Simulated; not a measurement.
Records of electronic-structure calculations.

```xyz
8
Lattice="4.320 0.000 0.000 0.000 3.306 0.000 0.000 0.000 44.938" Properties=species:S:1:pos:R:3 subject="The black phosphorene bilayer (AB) under a gate" method="plane-wave DFT, PBE-D3(BJ), built-in PAW (and 1 further level or step)" program="unnamed code" settings_of_one_run="cutoff 420 eV, 32×44×1 k-mesh, Fermi-Dirac occupations, smearing width 0.02585 eV, 2 layers, stack black phosphorene bilayer (AB), gates one, above, added electrons 0, PAW set soft 2, distance from the layer to a gate 5 Å" cost="12 runs, 62 min in all on 4 threads of Arm Neoverse V1, shared host (the runs of this entry)" notes="The program’s warnings: xc potential rough in thin density." gap_with_uncharged_gates="0.0991 eV" gate_voltage_at_10x1e13_holes_per_cm2="-7.53 V" gate_voltage_at_10x1e13_electrons_per_cm2="+6.83 V" total_capacitance_near_8x1e13_holes_per_cm2="2.17 µF/cm²"
P     0.343    0.000   18.850
P     1.826    1.653   18.851
P     3.989    0.000   20.995
P     2.500    1.653   20.995
P     0.331    1.653   23.944
P     1.820    0.000   23.943
P     3.977    1.653   26.088
P     2.494    0.000   26.088
```

[Logs are printed without paths, hosts, clocks, repeated set-up lines and the standing remarks that a program may print on its own settings, such as how far it seeks lower states.]

[Hosts, paths, dates, database ids (printed as entryN), source tags and the programs' standing remarks are cut or masked in the printed files.]

[Maps of the electrostatic potential energy from the program leave out the sawtooth potential of an applied field or a dipole correction, so their vacuum need not be flat; planar profiles and work functions include it.]
